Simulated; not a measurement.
Records of electronic-structure calculations.

**BeAlGeH (built on the sites of a database entry of CaGaGeH): from the cell to its phonons**

It takes space group P3m1 (No. 156, trigonal). Conventional cell: a = 2.795 Å, b = 2.795 Å, c = 6.831 Å, α = 90.00°, β = 90.00°, γ = 120.00°. Nearest to Be lie 3 H at 1.66 Å and 3 Ge at 2.60 Å. Al has 1 H at 1.93 Å nearest. Ge has 3 Be at 2.60 Å and 6 Ge at 2.80 Å nearest. H has 3 Be at 1.66 Å and 1 Al at 1.93 Å nearest. Farther neighbours are not listed.

```yaml
method: DFT PBEsol, scalar-relativistic, plane waves, PAW
program: unnamed code
settings_of_one_run: cutoff 420 eV, 18×18×8 k-mesh, 3×3×2 q-mesh, Methfessel-Paxton occupations, smearing width 0.2 eV
cost: 2 runs, 19 min in all on 4 threads of Arm Neoverse V2, shared host (the runs of this entry)
notes: The structure was built from a prototype and need not be the compound’s stable phase. The program’s warnings: eigensolver not converged, phonon interpolation lacks quadrupole term and vibrations at or below zero. With no gap, or one that is small against the smearing, the frequencies hang on the k mesh and the smearing, most of all near Kohn anomalies. A phonon run warned that its eigensolver left some bands unconverged in a pass. The starting cell was built on a prototype and not taken from a measurement, so the phase need not exist. The q mesh stands for a supercell only 8.4 Å across, so branches between the solved wavevectors are rough. These are harmonic frequencies at zero temperature: anharmonic shifts, linewidths and thermal expansion are left out.
space_group_within_0p01_a: P3m1
volume_per_atom: 11.6 Å³
electronic_character: no gap on this mesh
highest_optical_mode_at_the_zone_centre_no_lo_to_term: 911 cm⁻¹
lowest_optical_zone_centre_mode: 54.9 cm⁻¹
lowest_mode_on_the_q_mesh_acoustic_modes_at_gamma_apart: -207 cm⁻¹
highest_frequency_on_the_path_or_at_a_solved_wavevector: 1021 cm⁻¹
imaginary_modes_on_the_3x3x2_q_mesh: yes
```

Modes are clearly imaginary (beyond 10i cm⁻¹) at 5 of the 6 irreducible wavevectors, most at q = (0.333, 0.333, -0.5) (206.8i cm⁻¹), so this structure is not a minimum of the energy. The optical modes at Γ span 55 to 911 cm⁻¹.

[Logs are printed without paths, hosts, clocks, repeated set-up lines and the standing remarks that a program may print on its own settings, such as how far it seeks lower states.]

[Hosts, paths, dates, database ids (printed as entryN), source tags and the programs' standing remarks are cut or masked in the printed files.]
